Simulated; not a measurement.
# O on Cu(100): change of the work function, part 2 of 2

Wanted: Δφ(θ) for O/Cu(100), starting from the hollow site.

Plane-wave DFT, PBE, built-in PAW.

So far, work function, upper face (eV): step 2 (the clean slab) 4.57; step 3 (37 atoms, coverage 0.111 ML, cell 3x3) 4.75; step 4 (17 atoms, coverage 0.25 ML, cell 2x2) 4.96.

### 5. The covered slab, k-mesh 6×6×1, coverage 0.5 ML

System of this step: Cu8O (O/Cu(100)). The cell holds 18 atoms: 16 Cu and 2 O. Cell: a = 5.105 Å, b = 5.105 Å, c = 24.367 Å, α = 90.0°, β = 90.0°, γ = 90.0°. Vacuum lies along c.

input.yaml

```yaml
crystal:
  lattice:
    - [5.1053109602, 0.0, 0.0]
    - [0.0, 5.1053109602, 0.0]
    - [0.0, 0.0, 24.3672467303]
  atoms:
    - { symbol: Cu, position: [0.25, 0.25, 0.3693482526] }
    - { symbol: Cu, position: [0.0, 0.0, 0.4434230966] }
    - { symbol: Cu, position: [0.25, 0.25, 0.5187836797] }
    - { symbol: Cu, position: [0.0, 0.0, 0.5916946468] }
    - { symbol: Cu, position: [0.25, 0.75, 0.3693482526] }
    - { symbol: Cu, position: [0.0, 0.5, 0.4434230966] }
    - { symbol: Cu, position: [0.25, 0.75, 0.5187836797] }
    - { symbol: Cu, position: [0.0, 0.5, 0.5916946468] }
    - { symbol: Cu, position: [0.75, 0.25, 0.3693482526] }
    - { symbol: Cu, position: [0.5, 0.0, 0.4434230966] }
    - { symbol: Cu, position: [0.75, 0.25, 0.5187836797] }
    - { symbol: Cu, position: [0.5, 0.0, 0.5916946468] }
    - { symbol: Cu, position: [0.75, 0.75, 0.3693482526] }
    - { symbol: Cu, position: [0.5, 0.5, 0.4434230966] }
    - { symbol: Cu, position: [0.75, 0.75, 0.5187836797] }
    - { symbol: Cu, position: [0.5, 0.5, 0.5916946468] }
    - { symbol: O, position: [0.25, 0.25, 0.6306517474] }
    - { symbol: O, position: [0.75, 0.75, 0.6306517474] }
kpoints:
  mp_grid: { grid: [6, 6, 1] }
hamiltonian:
  xc: pbe
scf:
  occupations: { method: fermi_dirac, width: 0.1 }
  convergence: { dr2_threshold: 1.0e-08 }
efield:
  axis: 3
  dipole_correction: true
  ramp_position: 0.97
  ramp_width: 0.06
relax:
  f_tol: 0.02
  max_steps: 60
  constraints: [{ sites: [0, 1, 4, 5, 8, 9, 12, 13] }]
output:
  dos: { projected: true, e_range: [-8, 4] }
  write_potential: true
  write_density: true
  volumetric_format: npy
  elf: true
```

Started as:

```bash
> dft run input.yaml --threads 4 --pin off --max-ram 16384MiB --backend cpu --events-out ev --progress --plain --runs-dir out
```

Elapsed: 4.1 min, on 4 threads of Arm Neoverse V1, shared host; peak memory 3.1 GiB.

The steps of the relaxation:

| step | energy less that of the first step (eV) | largest force component (eV/Å) |
| --- | --- | --- |
| 1 | 0.0000 | 1.0836 |
| 2 | -0.1313 | 0.8326 |
| 3 | -0.3316 | 0.0960 |
| 4 | -0.3356 | 0.0658 |
| 5 | -0.3366 | 0.0062 |

The run keeps the 16 symmetry operations that it works with, so distortions that break them were not tested.

The atoms that moved most (Å):

| atom | dx | dy | dz | length |
| --- | --- | --- | --- | --- |
| Cu4 | 0.000 | 0.000 | 0.128 | 0.128 |
| Cu8 | 0.000 | 0.000 | 0.128 | 0.128 |
| Cu16 | 0.000 | 0.000 | 0.128 | 0.128 |
| Cu12 | 0.000 | 0.000 | 0.128 | 0.128 |
| O18 | 0.000 | 0.000 | -0.107 | 0.107 |
| O17 | 0.000 | 0.000 | -0.107 | 0.107 |
| Cu3 | 0.000 | 0.000 | -0.046 | 0.046 |
| Cu15 | 0.000 | 0.000 | -0.046 | 0.046 |

The relaxed structure:

```xyz
18
Lattice="5.1053 0.0000 0.0000 0.0000 5.1053 0.0000 0.0000 0.0000 24.3672" Properties=species:S:1:pos:R:3
Cu    1.2763    1.2763    9.0000
Cu    0.0000    0.0000   10.8050
Cu    1.2763    1.2763   12.5949
Cu    0.0000    0.0000   14.5460
Cu    1.2763    3.8290    9.0000
Cu    0.0000    2.5527   10.8050
Cu    1.2763    3.8290   12.6442
Cu    0.0000    2.5527   14.5460
Cu    3.8290    1.2763    9.0000
Cu    2.5527    0.0000   10.8050
Cu    3.8290    1.2763   12.6442
Cu    2.5527    0.0000   14.5460
Cu    3.8290    3.8290    9.0000
Cu    2.5527    2.5527   10.8050
Cu    3.8290    3.8290   12.5949
Cu    2.5527    2.5527   14.5460
O     1.2763    1.2763   15.2600
O     3.8290    3.8290   15.2600
```

The relaxation took 5 steps and lowered the energy by 0.34 eV; the largest force on the free atoms ends at 0.0062 eV/Å.

The covered face has 5.16 eV, +0.59 eV against the clean one; the bare back face has moved by -0.13 eV, a measure of how thin the slab is.

### 6. The covered slab, k-mesh 12×12×1, coverage 1 ML

System of this step: Cu4O (O/Cu(100)). The cell holds 5 atoms: 4 Cu and 1 O. Cell: a = 2.553 Å, b = 2.553 Å, c = 24.367 Å, α = 90.0°, β = 90.0°, γ = 90.0°. Vacuum lies along c.

input.yaml, the sections that differ from step 5:

```yaml
crystal:
  lattice:
    - [2.5526554801, 0.0, 0.0]
    - [0.0, 2.5526554801, 0.0]
    - [0.0, 0.0, 24.3672467303]
  atoms:
    - { symbol: Cu, position: [0.5, 0.5, 0.3693482526] }
    - { symbol: Cu, position: [0.0, 0.0, 0.4434230966] }
    - { symbol: Cu, position: [0.5, 0.5, 0.5187836797] }
    - { symbol: Cu, position: [0.0, 0.0, 0.5916946468] }
    - { symbol: O, position: [0.5, 0.5, 0.6306517474] }
kpoints:
  mp_grid: { grid: [12, 12, 1] }
relax:
  f_tol: 0.02
  max_steps: 60
  constraints: [{ sites: [0, 1] }]
output:
  write_potential: true
  write_density: true
  volumetric_format: npy
# hamiltonian, scf, efield: as in step 5
```

It took 44 s on 4 threads; peak memory 0.54 GiB; 2.8 min of CPU time.

Relaxation path:

| step | energy less that of the first step (eV) | largest force component (eV/Å) |
| --- | --- | --- |
| 1 | 0.0000 | 1.7277 |
| 2 | -0.0862 | 1.4766 |
| 3 | -0.3183 | 0.3690 |
| 4 | -0.3315 | 0.2219 |
| 5 | -0.3377 | 0.0171 |

Forces are held to the 8 operations that the run works with; a distortion that breaks them can't arise in this run.

The atoms that moved most (Å):

| atom | dx | dy | dz | length |
| --- | --- | --- | --- | --- |
| Cu4 | 0.000 | 0.000 | 0.314 | 0.314 |
| O5 | 0.000 | 0.000 | -0.098 | 0.098 |
| Cu3 | 0.000 | 0.000 | -0.039 | 0.039 |

The relaxed structure:

```cif
data_structure
_symmetry_space_group_name_H-M 'P 1'
_symmetry_Int_Tables_number 1
_cell_length_a 2.5527
_cell_length_b 2.5527
_cell_length_c 24.3672
_cell_angle_alpha 90.000
_cell_angle_beta 90.000
_cell_angle_gamma 90.000
_cell_volume 158.78
loop_
_atom_site_label
_atom_site_type_symbol
_atom_site_fract_x
_atom_site_fract_y
_atom_site_fract_z
_atom_site_occupancy
Cu1 Cu 0.50000 0.50000 0.36935 1
Cu2 Cu 0.00000 0.00000 0.44342 1
Cu3 Cu 0.50000 0.50000 0.51718 1
Cu4 Cu 0.00000 0.00000 0.60458 1
O5 O 0.50000 0.50000 0.62662 1
```

Running mean over 1.805 Å of the planar mean; the ramp of the sawtooth is left out. Table of electron's electrostatic potential energy less the Fermi level by z:

| z (Å) | electron's electrostatic potential energy less the Fermi level (eV) |
| --- | --- |
| 3 | 4.47 |
| 4 | 4.47 |
| 5 | 4.47 |
| 6 | 4.43 |
| 7 | 4.00 |
| 8 | -1.50 |
| 9 | -8.33 |
| 10 | -8.76 |
| 11 | -8.86 |
| 12 | -8.80 |
| 13 | -7.74 |
| 14 | -7.56 |
| 15 | -12.7 |
| 16 | -1.60 |
| 17 | 5.47 |
| 18 | 5.75 |
| 19 | 5.75 |
| 20 | 5.75 |
| 21 | 5.75 |

The relaxation took 5 steps and lowered the energy by 0.34 eV; the largest force on the free atoms ends at 0.017 eV/Å.

The covered face has 5.75 eV, +1.18 eV against the clean one; the bare back face has moved by -0.11 eV, a measure of how thin the slab is.

### 7. Work function against coverage

This step: plane-wave DFT, PBE, built-in PAW; work function against coverage.

The runs are now put side by side.

This step gave:

| Property | Result |
| --- | --- |
| work function of the clean face | 4.571 eV |
| largest change of the work function | 1.184 eV |

The work function of the covered face by coverage:

| coverage (adsorbates/nm²) | work function of the covered face (eV) |
| --- | --- |
| 0.00 | 4.57 |
| 1.71 | 4.75 |
| 3.84 | 4.96 |
| 7.67 | 5.16 |
| 15.35 | 5.75 |

The dipole per adsorbate comes from the change of the cell's dipole. Coverage, by row:

| coverage (1/nm²) | coverage (ML) | work function (eV) | change (eV) | dipole per adsorbate, positive end outwards (debye) | mean height of the added atoms over the highest substrate atom (Å) |
| --- | --- | --- | --- | --- | --- |
| 1.705 | 0.1111 | 4.751 | 0.1802 | -0.334 | 0.7873 |
| 3.837 | 0.25 | 4.963 | 0.3923 | -0.351 | 0.8087 |
| 7.673 | 0.5 | 5.158 | 0.5871 | -0.248 | 0.7139 |
| 15.35 | 1 | 5.755 | 1.184 | -0.224 | 0.5369 |

### 8. Outcome

* work function of the clean face: 4.57 eV
* work function at 0.11 ML: 4.75 eV
* work function at 0.25 ML: 4.96 eV
* work function at 0.5 ML: 5.16 eV
* work function at 1 ML: 5.75 eV
* dipole per adsorbate at 0.11 ML, positive end outwards: -0.33 D

What this shows: O raises the work function of Cu(100) at the lowest coverage, by 0.18 eV: the adsorbate layer has its negative end outwards. The dipole per adsorbate falls from 0.33 to 0.22 D as the layer fills. Neighbouring dipoles depolarise each other, and heights and bonding change with coverage too. The slab has 4 layers, at the tabulated experimental lattice constant, one starting site was run, and quantum-size effects of a slab this thin can reach one or two tenths of an eV.

[Logs are printed without paths, hosts, clocks, repeated set-up lines and the standing remarks that a program may print on its own settings, such as how far it seeks lower states.]

[Hosts, paths, dates, database ids (printed as entryN), source tags and the programs' standing remarks are cut or masked in the printed files.]

[Maps of the electrostatic potential energy from the program leave out the sawtooth potential of an applied field or a dipole correction, so their vacuum need not be flat; planar profiles and work functions include it.]
